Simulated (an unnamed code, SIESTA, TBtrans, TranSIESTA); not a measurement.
# Transport through two Nb(100) faces with their outer planes 4.4 Å apart

Aim: how much does the transmission of two Nb(100) faces with their outer planes 4.4 Å apart hang on the level of theory, and what does each level cost? The current runs along the third cell vector; the first and last atoms are layers of the leads.

Method: PBE, numerical atomic orbitals (DZP), PseudoDojo norm-conserving files converted to PSML; other levels are named step by step, in the first sound run; inputs show where later runs differ, in SIESTA 5.4.2, TranSIESTA 5.4.2, TBtrans 5.4.2 and the unnamed code.

## Step 1: Set-up

The cell holds 12 atoms: 12 Nb. Its edges and angles: a = 3.320 Å, b = 3.320 Å, c = 22.660 Å, α = 90.0°, β = 90.0°, γ = 90.0°. Regions: left electrode layer, 4 atoms (4 Nb); scattering region, 4 atoms (4 Nb); right electrode layer, 4 atoms (4 Nb). The structure's axis is c.

Coordinates:

```
Nb
1.0
     3.32000    0.00000    0.00000
     0.00000    3.32000    0.00000
     0.00000    0.00000   22.66000
Nb
12
Direct
  0.00000 0.00000 0.03663
  0.50000 0.50000 0.10989
  0.00000 0.00000 0.18314
  0.50000 0.50000 0.25640
  0.00000 0.00000 0.32966
  0.50000 0.50000 0.40291
  0.00000 0.00000 0.59709
  0.50000 0.50000 0.67034
  0.00000 0.00000 0.74360
  0.50000 0.50000 0.81686
  0.00000 0.00000 0.89011
  0.50000 0.50000 0.96337
```

## Step 2: The electrode

First the electrode alone: a periodic run of one principal layer, saved for the self-energies. Its Fermi level is the reference for all that follows.

ELEC.fdf

```
SystemLabel ELEC
NumberOfAtoms 4
NumberOfSpecies 1
%block ChemicalSpeciesLabel
  1 41 Nb
%endblock ChemicalSpeciesLabel
LatticeConstant 1.0 Ang
%block LatticeVectors
  3.320000 0.000000 0.000000
  0.000000 3.320000 0.000000
  0.000000 0.000000 6.640000
%endblock LatticeVectors
AtomicCoordinatesFormat Ang
%block AtomicCoordinatesAndAtomicSpecies
  0.000000 0.000000 0.830000 1
  1.660000 1.660000 2.490000 1
  0.000000 0.000000 4.150000 1
  1.660000 1.660000 5.810000 1
%endblock AtomicCoordinatesAndAtomicSpecies
XC.Functional GGA
XC.Authors PBE
PAO.BasisSize DZP
PAO.EnergyShift 0.01 Ry
PAO.SplitNorm 0.15
Mesh.Cutoff 300 Ry
ElectronicTemperature 300 K
Spin non-polarized
MaxSCFIterations 200
SCF.MustConverge true
SCF.DM.Tolerance 0.0001
SCF.H.Tolerance 0.001 eV
SCF.Mixer.Method Pulay
SCF.Mixer.Weight 0.05
SCF.Mixer.History 10
WriteMullikenPop 1
%block kgrid.MonkhorstPack
  8 0 0 0.0
  0 8 0 0.0
  0 0 14 0.0
%endblock kgrid.MonkhorstPack
Diag.ParallelOverK true
TS.HS.Save true
TS.DE.Save true
```

Run with:

```console
$ OMP_NUM_THREADS=1 mpirun -n 4 siesta ELEC.fdf > dzp.lead.out
```

Log:

```text
[set-up: chosen lines alone; mixer, timer, moment and ruler lines and repeats of a warning are left out throughout]
                           *  WELCOME TO SIESTA  *
reinit: Reading from file ELEC.fdf
reinit: System Label: ELEC
Semicore shell(s) with  8 electrons included in the valence for Nb
%block PAO.Basis                 # Define Basis set
# WARNING: This information might be incomplete!
Nb                    5                    # Species label, number of l-shells
 n=4   0   1                         # n, l, Nzeta
   3.051
   1.000
 n=5   0   2                         # n, l, Nzeta
   7.969      5.996
   1.000      1.000
 n=4   1   1                         # n, l, Nzeta
   3.497
   1.000
 n=5   1   1                         # n, l, Nzeta
   7.969
   1.000
 n=4   2   2                         # n, l, Nzeta
   6.142      4.248
   1.000      1.000
%endblock PAO.Basis
siesta: System type = bulk
initatomlists: Number of atoms, orbitals, and projectors:      4    76    72
redata: Spin configuration                          = none
redata: Mesh Cutoff                                 =   300.0000 Ry
redata: Max. number of SCF Iter                     =      200
Total number of electrons:    52.000000
siesta: k-grid: Number of k-points = 488
Attempting to read DM from file... Failed...
InitMesh: MESH = 36 x 36 x 72 = 93312
InitMesh: Mesh cutoff (required, used) =   300.000   324.961 Ry
[...]
iscf     Eharris(eV)        E_KS(eV)     FreeEng(eV)     dDmax    Ef(eV) dHmax(eV)
   scf:    1    -6754.070639    -6773.081475    -6773.093481  0.526254 -3.114716  5.686285
   scf:    2    -6774.182425    -6773.636657    -6773.648415  0.037986 -3.201738  5.223705
   scf:    3    -6778.350774    -6776.643032    -6776.654713  0.345090 -4.168446  0.108841
   scf:    4    -6776.640636    -6776.643887    -6776.656097  0.016405 -4.121318  0.179171
   scf:    5    -6776.647323    -6776.646011    -6776.658096  0.006923 -4.192911  0.007949
   scf:    6    -6776.646003    -6776.646008    -6776.658097  0.000390 -4.187787  0.004258
   scf:    7    -6776.646025    -6776.646017    -6776.658099  0.000296 -4.189107  0.000331
mix: Pulay -- inversion failed, > SVD [rank/size] 3 / 6
   scf:    8    -6776.646017    -6776.646017    -6776.658099  0.000004 -4.189087  0.000284
SCF Convergence by DM+H criterion
max |DM_out - DM_in|         :     0.0000039909
max |H_out - H_in|      (eV) :     0.0002842361
SCF cycle converged after 8 iterations
[...]
siesta: E_KS(eV) =            -6776.6460
[...]
Max    0.000000    constrained
[...]
siesta: Final energy (eV):
siesta:  Band Struct. =   -1416.635031
siesta:       Kinetic =    1967.028169
siesta:       Hartree =     814.526539
siesta:         Edftu =       0.000000
siesta:       Eso     =       0.000000
siesta:    Ext. field =       0.000000
siesta:         Exch. =   -1319.480680
siesta:         Corr. =     -99.450600
siesta:     Bulk bias =       0.000000
siesta:   Exch.-corr. =   -1418.931280
siesta:  Ion-electron =   -3940.577686
siesta:       Ion-ion =   -4198.691760
siesta:       Ekinion =       0.000000
siesta: D3 dispersion =       0.000000
siesta:         Total =   -6776.646017
siesta:         Fermi =      -4.189087
[...]
WARNING: BASIS_ENTHALPY and BASIS_HARRIS_ENTHALPY files are deprecated. They will be removed in future releases.
[...]
Mulliken Atomic Populations:
Atom #   charge [q] valence [e]  Species
     1     0.000000   13.000000  Nb
     2    -0.000000   13.000000  Nb
     3     0.000000   13.000000  Nb
     4    -0.000000   13.000000  Nb
--------------------
 Total     0.000000
[...]
Job completed
Job completed
```

Elapsed: 11 s, on 4 MPI ranks of Arm Neoverse V2, shared host; peak memory 0.72 GiB.

Numbers from this step:

| Property | Result |
| --- | --- |
| free energy | -6776.6581 eV |
| Fermi energy | -4.189 eV |
| orbitals | 76 |
| largest coupling past the next principal layer | 0 eV |

SIESTA lists orbital radii in bohr. The longest on the lead's atoms, 7.97 bohr, is 4.22 Å, so two such orbitals overlap up to 8.43 Å; the nearest atoms of layers two apart are 8.63 Å apart. The projectors of the pseudopotentials let the Hamiltonian reach a little farther than the overlap.

A principal layer may touch only the next one. The stored Hamiltonian has no element past the next layer.

## Step 3: Self-consistent junction, 0 V, case PBE, DZP

This step: PBE, numerical atomic orbitals (DZP), PseudoDojo norm-conserving files converted to PSML; open system by non-equilibrium Green functions (TranSIESTA 5.4.2).

Now the junction itself. A periodic cycle gives a start, then the density is found from Green functions with open boundaries, summed on a complex contour that starts below the deepest valence shell.

DEV.fdf

```
SystemLabel DEV
NumberOfAtoms 12
NumberOfSpecies 1
%block ChemicalSpeciesLabel
  1 41 Nb
%endblock ChemicalSpeciesLabel
LatticeConstant 1.0 Ang
%block LatticeVectors
  3.320000 0.000000 0.000000
  0.000000 3.320000 0.000000
  0.000000 0.000000 22.660000
%endblock LatticeVectors
AtomicCoordinatesFormat Ang
%block AtomicCoordinatesAndAtomicSpecies
  0.000000 0.000000 0.830000 1
  1.660000 1.660000 2.490000 1
  0.000000 0.000000 4.150000 1
  1.660000 1.660000 5.810000 1
  0.000000 0.000000 7.470000 1
  1.660000 1.660000 9.130000 1
  0.000000 0.000000 13.530000 1
  1.660000 1.660000 15.190000 1
  0.000000 0.000000 16.850000 1
  1.660000 1.660000 18.510000 1
  0.000000 0.000000 20.170000 1
  1.660000 1.660000 21.830000 1
%endblock AtomicCoordinatesAndAtomicSpecies
XC.Functional GGA
XC.Authors PBE
PAO.BasisSize DZP
PAO.EnergyShift 0.01 Ry
PAO.SplitNorm 0.15
Mesh.Cutoff 300 Ry
ElectronicTemperature 300 K
Spin non-polarized
MaxSCFIterations 200
SCF.MustConverge true
SCF.DM.Tolerance 0.002
SCF.H.Tolerance 0.03 eV
TS.SCF.DM.Tolerance 0.0001
TS.SCF.H.Tolerance 2.205e-04 Ry
SCF.Mixer.Method Pulay
SCF.Mixer.Weight 0.05
SCF.Mixer.History 10
WriteMullikenPop 1
%block kgrid.MonkhorstPack
  8 0 0 0.0
  0 8 0 0.0
  0 0 2 0.0
%endblock kgrid.MonkhorstPack
%block TS.Elecs
  Left
  Right
%endblock TS.Elecs
%block TS.Elec.Left
  HS ELEC.TSHS
  DM-init bulk
  chemical-potential Left
  semi-inf-direction -A3
  electrode-position 1
  bulk true
  Eta 0.0001 eV
  Out-of-core true
  tbt.Out-of-core false
%endblock TS.Elec.Left
%block TS.Elec.Right
  HS ELEC.TSHS
  DM-init bulk
  chemical-potential Right
  semi-inf-direction +A3
  electrode-position end -1
  bulk true
  Eta 0.0001 eV
  Out-of-core true
  tbt.Out-of-core false
%endblock TS.Elec.Right
%block TS.ChemPots
  Left
  Right
%endblock TS.ChemPots
%block TS.ChemPot.Left
  mu V/2
  contour.eq
    begin
      C-Left
      T-Left
    end
%endblock TS.ChemPot.Left
%block TS.Contour.C-Left
  part circle
  from -80.0 eV + V/2 to -10 kT + V/2
  points 40
  method g-legendre
%endblock TS.Contour.C-Left
%block TS.Contour.T-Left
  part tail
  from prev to inf
  points 10
  method g-fermi
%endblock TS.Contour.T-Left
%block TS.ChemPot.Right
  mu -V/2
  contour.eq
    begin
      C-Right
      T-Right
    end
%endblock TS.ChemPot.Right
%block TS.Contour.C-Right
  part circle
  from -80.0 eV - V/2 to -10 kT - V/2
  points 40
  method g-legendre
%endblock TS.Contour.C-Right
%block TS.Contour.T-Right
  part tail
  from prev to inf
  points 10
  method g-fermi
%endblock TS.Contour.T-Right
TS.Elecs.Neglect.Principal true
TS.Contours.Eq.Pole 2.5 eV
%block TS.Contours.nEq
  neq
%endblock TS.Contours.nEq
%block TS.Contour.nEq.neq
  part line
  from -|V|/2 - 5 kT to |V|/2 + 5 kT
  delta 0.02 eV
  method mid-rule
%endblock TS.Contour.nEq.neq
Diag.ParallelOverK true
SaveElectrostaticPotential true
DM.UseSaveDM true
SolutionMethod transiesta
TS.Voltage 0 eV
TS.SCF.dQ.Converge false
TS.Contours.nEq.Eta 0.005 eV
```

Run with:

```console
$ OMP_NUM_THREADS=1 mpirun -n 4 siesta DEV.fdf > dzp.scf0.out
```

Log:

```text
[set-up: chosen lines alone; mixer, timer, moment and ruler lines and repeats of a warning are left out throughout]
                           *  WELCOME TO SIESTA  *
reinit: Reading from file DEV.fdf
reinit: System Label: DEV
Semicore shell(s) with  8 electrons included in the valence for Nb
# WARNING: This information might be incomplete!
siesta: System type = bulk
initatomlists: Number of atoms, orbitals, and projectors:     12   228   216
redata: Spin configuration                          = none
redata: Mesh Cutoff                                 =   300.0000 Ry
redata: Max. number of SCF Iter                     =      200
Total number of electrons:   156.000000
siesta: k-grid: Number of k-points = 77
Electrode: Left has very few k-points in the semi-infinite direction, at least 20 is recommended.
ts: Voltage                                         =    0.0000 Volts
ts: Electronic temperature                          =  300.000000 K
ts: Solution method                                 =    BTD
ts:           >> Electrodes <<
ts: >> Left
ts:   Semi-infinite direction for electrode         = negative wrt. E3
ts:   Chemical shift                                =    0.000000 eV
ts:   Electronic temperature                        =  300.000000 K
ts:   Bulk H, S in electrode region                 =    T
ts: >> Right
ts:   Semi-infinite direction for electrode         = positive wrt. E3
ts:   Chemical shift                                =    0.000000 eV
ts:   Electronic temperature                        =  300.000000 K
ts:   Bulk H, S in electrode region                 =    T
ts:            >> Residual contour <<
ts:    Number of poles                              =   16
ts:          >> Equilibrium contour <<
 Left principal cell is perfect!
 Right principal cell is perfect!
Attempting to read DM, EDM from TSDE file... Failed...
Attempting to read DM from file... Failed...
transiesta: Initialization run using siesta
InitMesh: MESH = 36 x 36 x 240 = 311040
InitMesh: Mesh cutoff (required, used) =   300.000   310.031 Ry
[...]
iscf     Eharris(eV)        E_KS(eV)     FreeEng(eV)     dDmax    Ef(eV) dHmax(eV)
   scf:    1   -20053.604887   -20245.349914   -20245.373489  0.604663 -2.903104 97.754671
   scf:    2   -14012.149204   -18438.515767   -18438.544824  1.058017 -4.767753493.507262
   scf:    3   -20290.218496   -20316.051783   -20316.079369  0.901997 -3.128746 12.549458
   scf:    4   -20314.530008   -20315.870104   -20315.894751  0.072961 -3.202437 22.813044
   scf:    5   -20325.935418   -20321.551050   -20321.570781  0.155745 -3.526211 10.157207
   scf:    6   -20324.307585   -20325.103784   -20325.147768  0.251818 -4.125000 10.770827
   scf:    7   -20264.432967   -20308.535110   -20308.559955  0.098421 -4.096324 46.676297
   scf:    8   -20281.035846   -20318.914312   -20318.969953  0.117787 -4.323640 29.906942
   scf:    9   -20162.355966   -20256.338485   -20256.400379  0.115106 -4.395159 91.590292
   scf:   10   -20327.876269   -20296.249932   -20296.310420  0.063902 -4.392810 61.294842
   scf:   11   -20329.067911   -20314.878934   -20314.936081  0.049289 -4.395354 38.667602
   scf:   12   -20321.440190   -20318.312944   -20318.368468  0.012270 -4.392698 32.729535
   scf:   13   -20329.297760   -20325.897087   -20325.942682  0.035311 -4.347284  9.427375
   scf:   14   -20326.701918   -20326.570395   -20326.611934  0.012251 -4.330537  0.966679
   scf:   15   -20326.154486   -20326.413920   -20326.457196  0.005627 -4.340971  4.613003
   scf:   16   -20325.120961   -20325.862964   -20325.908691  0.007259 -4.352426  9.555564
   scf:   17   -20324.695307   -20325.317794   -20325.365206  0.005943 -4.377322 12.669943
   scf:   18   -20326.238091   -20326.565534   -20326.606011  0.021867 -4.353014  1.517716
   scf:   19   -20325.817576   -20326.370126   -20326.413648  0.010381 -4.371810  5.194959
   scf:   20   -20326.367953   -20326.369170   -20326.412680  0.001169 -4.371229  5.181591
   scf:   21   -20326.596559   -20326.585723   -20326.626910  0.007885 -4.360287  0.078462
   scf:   22   -20326.585730   -20326.585824   -20326.626943  0.000274 -4.360286  0.086725
   scf:   23   -20326.585440   -20326.585714   -20326.626788  0.001783 -4.365709  0.198849
   scf:   24   -20326.585854   -20326.585931   -20326.627091  0.000286 -4.366811  0.008013
SCF Convergence by DM+H criterion
max |DM_out - DM_in|         :     0.0002864216
max |H_out - H_in|      (eV) :     0.0080130566
SCF cycle converged after 24 iterations
[...]
*  WELCOME TO TRANSIESTA  *
[...]
transiesta: Initializing bulk DM in electrodes.
[...]
transiesta: Charge distribution, target =    156.00000
Total charge                  [Q]  :    155.99798
Device                        [D]  :     50.25048
Left                          [E1] :    50.25029
Left                 / device [C1] :     1.74860
Right                         [E2] :    50.25029
Right                / device [C2] :     1.74860
Other                         [O]  :      1.74971
Excess charge                [dQ]  : -2.02232E-03
[... further lines left out ...]
ts-q:    50.280    50.250     1.783    50.250     1.781  0.948E-01
ts-scf:   16   -25917.312202   -25916.173949   -25916.173949  0.008334 -4.366811  1.389874
ts-q:    50.243    50.250     1.778    50.250     1.777  0.481E-01
ts-scf:   17   -25915.256513   -25915.717501   -25915.717501  0.004193 -4.366811  0.762639
ts-q:    50.201    50.250     1.772    50.250     1.772 -0.386E-02
ts-scf:   18   -25914.637331   -25915.190837   -25915.190837  0.005107 -4.366811  0.060699
ts-q:    50.232    50.250     1.778    50.250     1.778  0.394E-01
ts-scf:   19   -25915.826185   -25915.509659   -25915.509659  0.005458 -4.366811  0.617711
ts-q:    50.211    50.250     1.775    50.250     1.776  0.119E-01
ts-scf:   20   -25914.891125   -25915.205038   -25915.205038  0.003044 -4.366811  0.254685
ts-q:    50.201    50.250     1.773    50.250     1.773 -0.244E-02
ts-scf:   21   -25914.849766   -25915.030327   -25915.030327  0.001204 -4.366811  0.058112
ts-q:    50.204    50.250     1.774    50.250     1.773  0.605E-03
ts-scf:   22   -25915.207837   -25915.118575   -25915.118575  0.001106 -4.366811  0.112043
ts-q:    50.205    50.250     1.774    50.250     1.774  0.256E-02
ts-scf:   23   -25915.294082   -25915.206012   -25915.206012  0.001104 -4.366811  0.133991
ts-q:    50.193    50.250     1.771    50.250     1.771 -0.141E-01
ts-scf:   24   -25914.828925   -25915.021571   -25915.021571  0.001321 -4.366811  0.088338
ts-q:    50.201    50.250     1.773    50.250     1.773 -0.247E-02
ts-scf:   25   -25915.259056   -25915.138345   -25915.138345  0.000928 -4.366811  0.062773
ts-q:    50.198    50.250     1.772    50.250     1.772 -0.630E-02
ts-scf:   26   -25915.013457   -25915.076674   -25915.076674  0.000295 -4.366811  0.012361
ts-q:    50.198    50.250     1.772    50.250     1.772 -0.711E-02
ts-scf:   27   -25915.043803   -25915.060402   -25915.060402  0.000094 -4.366811  0.002605
SCF Convergence by DM+H criterion
max |DM_out - DM_in|         :     0.0000936935
max |H_out - H_in|      (eV) :     0.0026052833
     Q(TS) - Q(dev)          :    -0.0071071083
SCF cycle converged after 27 iterations
[...]
siesta: E_KS(eV) =           -20327.5647
[...]
Max    1.157986    constrained
[...]
Max    0.883091    constrained
[...]
transiesta: Charge distribution, target =    156.00000
Total charge                  [Q]  :    155.99289
Device                        [D]  :     50.19786
Left                          [E1] :    50.25029
Left                 / device [C1] :     1.77237
Right                         [E2] :    50.25029
Right                / device [C2] :     1.77237
Other                         [O]  :      1.74971
Excess charge                [dQ]  : -7.10711E-03
[...]
siesta: Final energy (eV):
siesta:  Band Struct. =   -4296.070130
siesta:       Kinetic =    5886.905282
siesta:       Hartree =    7864.349919
siesta:         Edftu =       0.000000
siesta:       Eso     =       0.000000
siesta:    Ext. field =       0.000000
siesta:         Exch. =   -3952.720509
siesta:         Corr. =    -296.759079
siesta:     Bulk bias =       0.000000
siesta:   Exch.-corr. =   -4249.479588
siesta:  Ion-electron =  -22704.990651
siesta:       Ion-ion =   -7124.349705
siesta:       Ekinion =       0.000000
siesta: D3 dispersion =       0.000000
siesta:         Total =  -20327.564743
ts:         E-dN  =       0.000000
ts:     Band Stru =   -1474.805210
ts:       Kinetic =    1970.757937
ts:      Ion-elec =  -24376.338965
ts:         Total =  -25915.060402
siesta:         Fermi =      -4.366811
siesta: Atomic forces (eV/Ang):
siesta:      1   -0.000000   -0.000000    0.005545
siesta:      2   -0.000001    0.000000   -0.122985
siesta:      3   -0.000009    0.000028   -0.013394
siesta:      4    0.000011   -0.000023    1.157955
siesta:      5   -0.000000   -0.000006    0.024902
siesta:      6   -0.000000    0.000001   -0.883091
siesta:      7   -0.000000    0.000001    0.883034
siesta:      8   -0.000000   -0.000006   -0.024868
siesta:      9    0.000011   -0.000023   -1.157986
siesta:     10   -0.000009    0.000028    0.013428
siesta:     11   -0.000001    0.000000    0.122990
siesta:     12   -0.000000   -0.000000   -0.005530
siesta: ----------------------------------------
siesta:    Tot   -0.000000    0.000000   -0.000000
[...]
WARNING: BASIS_ENTHALPY and BASIS_HARRIS_ENTHALPY files are deprecated. They will be removed in future releases.
[...]
Mulliken Atomic Populations:
Atom #   charge [q] valence [e]  Species
     1     0.000041   12.999959  Nb
     2     0.001336   12.998664  Nb
     3     0.000410   12.999590  Nb
     4    -0.013119   13.013119  Nb
     5    -0.113314   13.113314  Nb
     6     0.128201   12.871799  Nb
     7     0.128199   12.871801  Nb
     8    -0.113316   13.113316  Nb
     9    -0.013118   13.013118  Nb
    10     0.000410   12.999590  Nb
    11     0.001336   12.998664  Nb
    12     0.000041   12.999959  Nb
--------------------
 Total     0.007107
[...]
Job completed
Job completed
```

Elapsed: 2.2 min, on 4 MPI ranks; peak memory 0.96 GiB.

Numbers from this step:

```yaml
orbitals: 228
excess_charge_of_the_open_region: -0.00711 e
```

The open region is not held to a fixed charge; it ends 0.0071 electron under neutrality, which is small.

[end of part 1 of 4]

[Logs are printed without paths, hosts, clocks, repeated set-up lines and the standing remarks that a program may print on its own settings, such as how far it seeks lower states.]

[Hosts, paths, dates, database ids (printed as entryN), source tags and the programs' standing remarks are cut or masked in the printed files.]

[The hand estimate by Mott's formula is printed only where it lies within 25 % of the full integral.]
